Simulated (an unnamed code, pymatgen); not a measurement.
# Powder pattern of CdGa2

```cif
data_sample
_cell_length_a 4.22423
_cell_length_b 7.10441
_cell_length_c 7.88539
_cell_angle_alpha 90.0000
_cell_angle_beta 90.0000
_cell_angle_gamma 90.0000
_space_group_name_H-M_alt 'Imma'
_space_group_IT_number 74
loop_
_space_group_symop_operation_xyz
  'x,y,z'
  '-x,-y,-z'
  '-x,-y+1/2,z'
  'x,y+1/2,-z'
  'x,-y,-z'
  '-x,y,z'
  '-x,y+1/2,-z'
  'x,-y+1/2,z'
  'x+1/2,y+1/2,z+1/2'
  '-x+1/2,-y+1/2,-z+1/2'
  '-x+1/2,-y,z+1/2'
  'x+1/2,y,-z+1/2'
  'x+1/2,-y+1/2,-z+1/2'
  '-x+1/2,y+1/2,z+1/2'
  '-x+1/2,y,-z+1/2'
  'x+1/2,-y,z+1/2'
loop_
_atom_site_label
_atom_site_type_symbol
_atom_site_fract_x
_atom_site_fract_y
_atom_site_fract_z
_atom_site_occupancy
  Cd1 Cd 0.500000 0.250000 0.41510 1
  Ga1 Ga 0.000000 0.94071 0.34660 1
```

The structure is made up (other elements in a known structure type) and was relaxed with DFT (PBEsol) in that symmetry; it need not be stable.

Predict the lines for X-rays of λ = 0.5 Å, 1° to 20° (lines of intensity 0.1 or more), with no thermal factor.

```
2θ (°)   d (Å)      I  hkl
 5.430  5.2781    2.3  011
 7.699  3.7236    1.1  101
 8.071  3.5522    0.1  020
10.742  2.6709   97.4  112
10.872  2.6391   18.1  022
11.164  2.5702  100.0  121
11.641  2.4652   17.9  013
12.657  2.2681   38.8  031
12.864  2.2317   25.8  103
13.595  2.1121   39.2  200
14.571  1.9713   14.0  004
14.649  1.9609    0.4  211
15.205  1.8897   19.6  123
15.706  1.8298    0.9  132
16.183  1.7761    5.6  040
16.338  1.7594   14.7  033
16.594  1.7325    4.9  114
16.679  1.7237    0.3  024
17.440  1.6490    9.7  222
17.762  1.6194    1.4  042
17.934  1.6039   10.5  213
17.944  1.6031    8.6  141
18.616  1.5457   25.6  231
18.690  1.5396    5.0  015
19.484  1.4775    5.5  105
19.980  1.4412   11.0  204
```

The strongest lines are 121 at 11.16°, 112 at 10.74° and 200 at 13.60°. These are simulated lines (pymatgen; kinematic powder X-ray diffraction, neutral independent atoms without anomalous dispersion, Lorentz-polarisation factor of an unpolarised beam without monochromator).

Intensity goes as |F|² × multiplicity × Lorentz-polarisation factor, with F = Σ f exp(−B s²) × Σ exp 2πi(hx + ky + lz) over the elements, s = sin θ/λ (f in electrons):

| hkl | s (Å⁻¹) | Cd: f·T × phase sum | Ga: f·T × phase sum | abs F | m | LP | I |
| --- | --- | --- | --- | --- | --- | --- | --- |
| 121 | 0.195 | 39.28 × (-3.44) | 25.15 × (-3.35) | 219.6 | 8 | 208.4 | 100.0 |
| 132 | 0.273 | 34.67 × (3.50) | 22.34 × (-6.74) | 29.1 | 8 | 104.2 | 0.9 |
| 101 | 0.134 | 42.85 × (3.44) | 27.38 × (-4.56) | 22.6 | 4 | 440.7 | 1.1 |

For 121, |F| is 61 % of what all atoms in phase would give; for 101 it is 6 %.

What the underlying runs cost (CdGa2), all on 4 threads of Intel Xeon 6975P-C (Granite Rapids), shared host:

| program | run | level | atoms | k-mesh | cutoff | wall time |
| --- | --- | --- | --- | --- | --- | --- |
| pymatgen | X-ray powder pattern | – | – | – | – | 1.5 s |
| unnamed code | cell relaxation | PBEsol | 6 | 7×7×7 | 420 eV | 52 s |

[Logs are printed without paths, hosts, clocks, repeated set-up lines and the standing remarks that a program may print on its own settings, such as how far it seeks lower states.]

[A formula made up here can match a known compound.]
